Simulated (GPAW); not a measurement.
# Ti2CCl2 MXene monolayer: work function by functional and basis, part 2 of 2

How far do functional and basis move the work function of Ti2CCl2 MXene monolayer?

GPAW 26.7.0; GPAW, PAW setups; layer in a repeated cell with vacuum, relaxation of atoms and in-plane cell (the session's first sound run).

So far, upper work function (eV): step 3 (the slab's potential, PBE, GPAW) 4.62; step 4 (GPAW, PAW setups) 5.09.

### 5. OptPBE vdW: xc = "optPBE-vdW"

Level of this step: GPAW, PAW setups; slab in vacuum (GPAW).

The same geometry under optPBE-vdW, to see how far the functional moves the levels against the vacuum (the van der Waals functionals take revPBE setups).

The input, run.py:

```python
import json
import numpy as np
from ase import Atoms
from gpaw import GPAW, PW

slab = Atoms(
    ['Cl', 'Ti', 'C', 'Ti', 'Cl'],
    positions=[
        [0.00000, 1.86523, 9.00000],
        [1.61534, 0.93261, 10.68378],
        [0.00000, 0.00000, 11.77440],
        [0.00000, 1.86523, 12.86501],
        [1.61534, 0.93261, 14.54879]],
    cell=[[3.23068, 0.0, 0.0], [-1.61534, 2.79785, 0.0], [0.0, 0.0, 23.5488]],
    pbc=[True, True, False])

slab.calc = GPAW(mode=PW(500), xc='optPBE-vdW', kpts={'size': (12, 12, 1), 'gamma': True},
                 occupations={'name': 'fermi-dirac', 'width': 0.05}, nbands='160%',
                 convergence={'density': 1e-05}, maxiter=200,
                 poissonsolver={'dipolelayer': 'xy'},
                 symmetry={'tolerance': 1e-3}, txt='slab.txt')
result = {}
energy = slab.get_potential_energy()
fermi = slab.calc.get_fermi_level()
v = slab.calc.get_electrostatic_potential().mean((0, 1)) - fermi
n = slab.calc.get_pseudo_density().mean((0, 1))
L = slab.cell[2, 2]
z = np.arange(len(v)) * L / len(v)
low, high = slab.positions[:, 2].min(), slab.positions[:, 2].max()
below, above = np.interp([low - 6.8, high + 6.8], z, v)
slopes = [np.interp(x, z, np.gradient(v, z)) for x in (low - 6.8, high + 6.8)]
eps = np.array([[slab.calc.get_eigenvalues(k, s) for k in range(len(slab.calc.get_ibz_k_points()))]
                for s in range(slab.calc.get_number_of_spins())]) - fermi
top, bottom = eps[eps < 0].max(), eps[eps > 0].min()
dipole = slab.get_dipole_moment()[2]
print(f'energy {energy:.4f} eV, Fermi level {fermi:.4f} eV, dipole {dipole:.5f} e A')
print(f'potential 6.8 A off the faces, from the Fermi level: lower {below:.4f} eV, upper {above:.4f} eV')
print(f'slope of the potential there: lower {slopes[0]:.5f}, upper {slopes[1]:.5f} eV/A')
print(f'nearest levels on the mesh: {top:.4f} and {bottom:.4f} eV')
print('magnetic moment', round(slab.get_magnetic_moment(), 3))
result.update(energy=energy, fermi=fermi, dipole=dipole, below=below, above=above, slopes=slopes, edges=[top, bottom],
              z=z.tolist(), v=v.tolist(), n=n.tolist(), positions=slab.positions.tolist(),
              forces=slab.get_forces(apply_constraint=False).tolist(), moments=slab.get_magnetic_moments().tolist())
json.dump(result, open('result.json', 'w'))
```

Run with:

```console
$ OMP_NUM_THREADS=1 OPENBLAS_NUM_THREADS=1 python run.py
```

Log:

```text
energy -61.0114 eV, Fermi level -0.3388 eV, dipole -0.00010 e A
potential 6.8 A off the faces, from the Fermi level: lower 4.8728 eV, upper 4.8756 eV
slope of the potential there: lower 0.00001, upper -0.00001 eV/A
nearest levels on the mesh: -0.0139 and 0.0076 eV
magnetic moment 0.0
```

Wall time 2.3 min (1 thread of Intel Xeon Platinum 8259CL at 2.50GHz (Skylake/Cascade Lake), shared host); peak memory 0.48 GiB.

Numbers from this step:

- levels nearest the Fermi level on the mesh: -0.01394, 0.007607 eV from the Fermi level
- upper work function: 4.876 eV
- lower work function: 4.873 eV

The electrostatic potential energy of an electron (without an applied field's), less the Fermi level, planar mean by z:

| z (Å) | electrostatic potential energy of an electron (without an applied field's), less the Fermi level, planar mean (eV) |
| --- | --- |
| 0.0 | 4.87 |
| 0.5 | 4.87 |
| 1.0 | 4.87 |
| 1.5 | 4.87 |
| 2.0 | 4.87 |
| 2.5 | 4.87 |
| 3.0 | 4.87 |
| 3.5 | 4.87 |
| 4.0 | 4.87 |
| 4.5 | 4.87 |
| 5.0 | 4.87 |
| 5.5 | 4.87 |
| 6.0 | 4.87 |
| 6.5 | 4.86 |
| 7.0 | 4.81 |
| 7.5 | 4.55 |
| 8.0 | 3.17 |
| 8.5 | -3.99 |
| 9.0 | -18.4 |
| 9.5 | -6.39 |
| 10.0 | -5.11 |
| 10.5 | -14.7 |
| 11.0 | -12.3 |
| 11.5 | -8.73 |
| 12.0 | -9.37 |
| 12.5 | -11.4 |
| 13.0 | -15.5 |
| 13.5 | -5.78 |
| 14.0 | -5.54 |
| 14.5 | -18.5 |
| 15.0 | -5.39 |
| 15.5 | 2.85 |
| 16.0 | 4.50 |
| 16.5 | 4.80 |
| 17.0 | 4.86 |
| 17.5 | 4.87 |
| 18.0 | 4.88 |
| 18.5 | 4.88 |
| 19.0 | 4.88 |
| 19.5 | 4.88 |
| 20.0 | 4.88 |
| 20.5 | 4.88 |
| 21.0 | 4.88 |
| 21.5 | 4.88 |
| 22.0 | 4.88 |
| 22.5 | 4.88 |
| 23.0 | 4.88 |

The upper face's work function is 4.876 eV, against 4.621 eV in the first plane-wave PBE run at this geometry.

### 6. Self-consistent run: xc = "revPBE"

The same geometry under revPBE, to see how far the functional moves the levels against the vacuum.

run.py, as its differences from that of step 5:

```diff
@@ -16,3 +16,3 @@
 
-slab.calc = GPAW(mode=PW(500), xc='optPBE-vdW', kpts={'size': (12, 12, 1), 'gamma': True},
+slab.calc = GPAW(mode=PW(500), xc='revPBE', kpts={'size': (12, 12, 1), 'gamma': True},
                  occupations={'name': 'fermi-dirac', 'width': 0.05}, nbands='160%',
```

Log:

```text
energy -31.3630 eV, Fermi level -0.0418 eV, dipole -0.00010 e A
potential 6.8 A off the faces, from the Fermi level: lower 4.5099 eV, upper 4.5127 eV
slope of the potential there: lower 0.00001, upper -0.00001 eV/A
nearest levels on the mesh: -0.0125 and 0.0127 eV
magnetic moment 0.0
```

Run time: 1.8 min. Hardware: 1 thread; peak memory 0.28 GiB.

This step gave:

```yaml
levels_nearest_the_fermi_level_on_the_mesh: -0.01248, 0.01273 eV from the Fermi level
upper_work_function: 4.513 eV
lower_work_function: 4.510 eV
```

Table of electrostatic potential energy of an electron (without an applied field's), less the Fermi level, planar mean by z:

```csv
z (Å),"electrostatic potential energy of an electron (without an applied field's), less the Fermi level, planar mean (eV)"
0.0,4.51
0.5,4.51
1.0,4.51
1.5,4.51
2.0,4.51
2.5,4.51
3.0,4.51
3.5,4.51
4.0,4.51
4.5,4.51
5.0,4.51
5.5,4.51
6.0,4.51
6.5,4.50
7.0,4.46
7.5,4.22
8.0,2.90
8.5,-4.20
9.0,-18.6
9.5,-6.54
10.0,-5.25
10.5,-14.8
11.0,-12.4
11.5,-8.88
12.0,-9.52
12.5,-11.5
13.0,-15.6
13.5,-5.91
14.0,-5.69
14.5,-18.6
15.0,-5.60
15.5,2.59
16.0,4.17
16.5,4.45
17.0,4.50
17.5,4.51
18.0,4.51
18.5,4.51
19.0,4.51
19.5,4.51
20.0,4.51
20.5,4.51
21.0,4.51
21.5,4.51
22.0,4.51
22.5,4.51
23.0,4.51
```

The upper face's work function is 4.513 eV, against 4.621 eV in the first plane-wave PBE run at this geometry.

### 7. Self-consistent run: xc = "RPBE"

The same geometry under RPBE, to see how far the functional moves the levels against the vacuum.

run.py, as its differences from that of step 6:

```diff
@@ -16,3 +16,3 @@
 
-slab.calc = GPAW(mode=PW(500), xc='revPBE', kpts={'size': (12, 12, 1), 'gamma': True},
+slab.calc = GPAW(mode=PW(500), xc='RPBE', kpts={'size': (12, 12, 1), 'gamma': True},
                  occupations={'name': 'fermi-dirac', 'width': 0.05}, nbands='160%',
```

Log:

```text
energy -31.0888 eV, Fermi level -0.0330 eV, dipole -0.00010 e A
potential 6.8 A off the faces, from the Fermi level: lower 4.5118 eV, upper 4.5145 eV
slope of the potential there: lower 0.00001, upper -0.00001 eV/A
nearest levels on the mesh: -0.0124 and 0.0135 eV
magnetic moment 0.0
```

It took 1.8 min on 1 thread; peak memory 0.28 GiB.

This step gave:

* levels nearest the Fermi level on the mesh: -0.01236, 0.01347 eV from the Fermi level
* upper work function: 4.515 eV
* lower work function: 4.512 eV

The upper face's work function is 4.515 eV, against 4.621 eV in the first plane-wave PBE run at this geometry.

### 8. Self-consistent run: xc = "LDA"

The same geometry under LDA, to see how far the functional moves the levels against the vacuum.

run.py, as its differences from that of step 7:

```diff
@@ -16,3 +16,3 @@
 
-slab.calc = GPAW(mode=PW(500), xc='RPBE', kpts={'size': (12, 12, 1), 'gamma': True},
+slab.calc = GPAW(mode=PW(500), xc='LDA', kpts={'size': (12, 12, 1), 'gamma': True},
                  occupations={'name': 'fermi-dirac', 'width': 0.05}, nbands='160%',
```

Log:

```text
energy -36.8281 eV, Fermi level -0.4319 eV, dipole -0.00010 e A
potential 6.8 A off the faces, from the Fermi level: lower 4.8970 eV, upper 4.8998 eV
slope of the potential there: lower 0.00001, upper -0.00001 eV/A
nearest levels on the mesh: -0.0144 and 0.0038 eV
magnetic moment 0.0
```

Elapsed: 1.7 min, on 1 thread; peak memory 0.28 GiB.

This step gave:

```yaml
dipole_along_the_normal: -1.01e-4 e·Å
levels_nearest_the_fermi_level_on_the_mesh: -0.01437, 0.003799 eV from the Fermi level
upper_work_function: 4.900 eV
lower_work_function: 4.897 eV
```

Table of electrostatic potential energy of an electron (without an applied field's), less the Fermi level, planar mean by z:

```
z (Å)  electrostatic potential energy of an electron (without an applied field's), less the Fermi level, planar mean (eV)
  0.0                                                                                                                4.90
  0.5                                                                                                                4.90
  1.0                                                                                                                4.90
  1.5                                                                                                                4.90
  2.0                                                                                                                4.90
  2.5                                                                                                                4.90
  3.0                                                                                                                4.90
  3.5                                                                                                                4.90
  4.0                                                                                                                4.90
  4.5                                                                                                                4.90
  5.0                                                                                                                4.90
  5.5                                                                                                                4.90
  6.0                                                                                                                4.90
  6.5                                                                                                                4.89
  7.0                                                                                                                4.84
  7.5                                                                                                                4.60
  8.0                                                                                                                3.25
  8.5                                                                                                               -3.89
  9.0                                                                                                               -18.3
  9.5                                                                                                               -6.15
 10.0                                                                                                               -4.76
 10.5                                                                                                               -14.4
 11.0                                                                                                               -12.0
 11.5                                                                                                               -8.47
 12.0                                                                                                               -9.10
 12.5                                                                                                               -11.1
 13.0                                                                                                               -15.1
 13.5                                                                                                               -5.42
 14.0                                                                                                               -5.29
 14.5                                                                                                               -18.3
 15.0                                                                                                               -5.30
 15.5                                                                                                                2.93
 16.0                                                                                                                4.55
 16.5                                                                                                                4.84
 17.0                                                                                                                4.89
 17.5                                                                                                                4.90
 18.0                                                                                                                4.90
 18.5                                                                                                                4.90
 19.0                                                                                                                4.90
 19.5                                                                                                                4.90
 20.0                                                                                                                4.90
 20.5                                                                                                                4.90
 21.0                                                                                                                4.90
 21.5                                                                                                                4.90
 22.0                                                                                                                4.90
 22.5                                                                                                                4.90
 23.0                                                                                                                4.90
```

The upper face's work function is 4.900 eV, against 4.621 eV in the first plane-wave PBE run at this geometry.

### 9. Real-space grid: mode = "fd"

A real-space grid is a second complete basis, so it checks the plane-wave result.

run.py, as its differences from that of step 8:

```diff
@@ -3,3 +3,3 @@
 from ase import Atoms
-from gpaw import GPAW, PW
+from gpaw import GPAW
 
@@ -16,3 +16,3 @@
 
-slab.calc = GPAW(mode=PW(500), xc='LDA', kpts={'size': (12, 12, 1), 'gamma': True},
+slab.calc = GPAW(mode='fd', h=0.18, xc='PBE', kpts={'size': (12, 12, 1), 'gamma': True},
                  occupations={'name': 'fermi-dirac', 'width': 0.05}, nbands='160%',
```

Log:

```text
energy -33.1142 eV, Fermi level -4.6228 eV, dipole -0.00014 e A
potential 6.8 A off the faces, from the Fermi level: lower 4.6214 eV, upper 4.6242 eV
slope of the potential there: lower -0.00000, upper 0.00000 eV/A
nearest levels on the mesh: -0.0113 and 0.0114 eV
magnetic moment 0.0
```

It took 4.3 min on 1 thread; peak memory 0.71 GiB.

Numbers from this step:

```
dipole along the normal                    : -1.36e-4 e·Å
levels nearest the Fermi level on the mesh : -0.01132, 0.01143 eV from the Fermi level
upper work function                        : 4.624 eV
lower work function                        : 4.621 eV
```

The electrostatic potential energy of an electron (without an applied field's), less the Fermi level, planar mean oscillates, so the rows of the table below give means over windows of 1.52 Å about each position, cut where the curve ends. Its maxima inside the range that stand out by 2 % of the span (Å: eV): 9.8: -3.76, 11.3: -7.94, 12.2: -7.94, 13.7: -3.76. Its minima: 9.0: -18.8, 10.7: -16.4, 11.8: -11.7, 12.8: -16.4, 14.5: -18.8.

Table of electrostatic potential energy of an electron (without an applied field's), less the Fermi level, planar mean by z; means over each step:

z (Å), electrostatic potential energy of an electron (without an applied field's), less the Fermi level, planar mean (eV) and a bar from the least value:
```
     0.76        4.6 ##############################
     2.28        4.6 ##############################
     3.80        4.6 ##############################
     5.32        4.6 ##############################
     6.84        4.5 ##############################
     8.36       -4.4 #############
     9.88       -9.1 ####
    11.40      -11.0 
    12.92      -11.0 
    14.44       -9.7 ##
    15.96        3.6 ############################
    17.48        4.6 ##############################
    19.00        4.6 ##############################
    20.52        4.6 ##############################
    22.04        4.6 ##############################
```

The upper face's work function is 4.624 eV, against 4.621 eV in the first plane-wave PBE run at this geometry.

### 10. Atomic orbitals: mode = "lcao"

Atom-centred orbitals end a few angstrom from the surface, which tests how much the density's tail matters.

run.py, as its differences from that of step 9:

```diff
@@ -16,4 +16,4 @@
 
-slab.calc = GPAW(mode='fd', h=0.18, xc='PBE', kpts={'size': (12, 12, 1), 'gamma': True},
-                 occupations={'name': 'fermi-dirac', 'width': 0.05}, nbands='160%',
+slab.calc = GPAW(mode='lcao', basis='dzp', h=0.18, xc='PBE', kpts={'size': (12, 12, 1), 'gamma': True},
+                 occupations={'name': 'fermi-dirac', 'width': 0.05}, nbands='120%',
                  convergence={'density': 1e-05}, maxiter=200,
```

Log:

```text
energy -32.2502 eV, Fermi level -4.6694 eV, dipole -0.00014 e A
potential 6.8 A off the faces, from the Fermi level: lower 4.6680 eV, upper 4.6708 eV
slope of the potential there: lower 0.00000, upper 0.00000 eV/A
nearest levels on the mesh: -0.0152 and 0.0056 eV
magnetic moment 0.0
```

It took 7.5 min on 1 thread; peak memory 0.31 GiB.

This step gave:

- levels nearest the Fermi level on the mesh: -0.01524, 0.005552 eV from the Fermi level
- upper work function: 4.671 eV
- lower work function: 4.668 eV

The upper face's work function is 4.671 eV, against 4.621 eV in the first plane-wave PBE run at this geometry.

### 11. Cost and result by level

Times are for 1 thread of Intel Xeon Platinum 8259CL at 2.50GHz (Skylake/Cascade Lake), shared host. The series side by side:

```csv
no.,run,upper work function (eV),lower work function (eV),time,memory (GiB)
1,pw,4.621,4.618,1.8 min,0.28
2,vdW DF2,5.093,5.090,2.2 min,0.48
3,optPBE vdW,4.876,4.873,2.3 min,0.48
4,revPBE,4.513,4.510,1.8 min,0.28
5,RPBE,4.515,4.512,1.8 min,0.28
6,LDA,4.900,4.897,1.7 min,0.28
7,fd,4.624,4.621,4.3 min,0.71
8,lcao,4.671,4.668,7.5 min,0.31
```

### 12. Side by side

Results and costs are gathered.

This step: comparison of work functions, dipole and cost (GPAW 26.7.0).

Ladder, by row:

```
      step  code  work function, upper (eV)  work function, lower (eV)  dipole (e Å)  wall time (s)  peak memory (GiB)  threads
        pw  GPAW                      4.621                      4.618      -1.02e-4            107               0.28        1
   vdW-DF2  GPAW                      5.093                       5.09      -1.02e-4          131.4               0.48        1
optPBE-vdW  GPAW                      4.876                      4.873      -1.02e-4          139.7               0.48        1
    revPBE  GPAW                      4.513                       4.51      -1.02e-4          110.1               0.28        1
      RPBE  GPAW                      4.515                      4.512      -1.02e-4            107               0.28        1
       LDA  GPAW                        4.9                      4.897      -1.01e-4          100.2               0.28        1
        fd  GPAW                      4.624                      4.621      -1.36e-4          259.6               0.71        1
      lcao  GPAW                      4.671                      4.668      -1.36e-4          452.6               0.31        1
```

### 13. Summary of results

```yaml
work_function_both_faces: 4.62 eV
dipole_along_the_normal: -1.0e-4 e Å
```

With plane waves and PBE the work function is 4.62 eV on the upper face and 4.62 eV on the lower. Over the sound runs of the table the upper face's work function spans 4.513 (revPBE) to 5.093 eV (vdW-DF2). The starting lattice was a guess from atomic radii; the relaxation moved it by 4 %. The runs had no spin polarisation, so a magnetic state, which thin layers of d-metal atoms can have, wasn't tested. The layer's cell and atoms come from the relaxation; spin-orbit coupling and temperature are left out.

[Logs are printed without paths, hosts, clocks, repeated set-up lines and the standing remarks that a program may print on its own settings, such as how far it seeks lower states.]

[Hosts, paths, dates, database ids (printed as entryN), source tags and the programs' standing remarks are cut or masked in the printed files.]
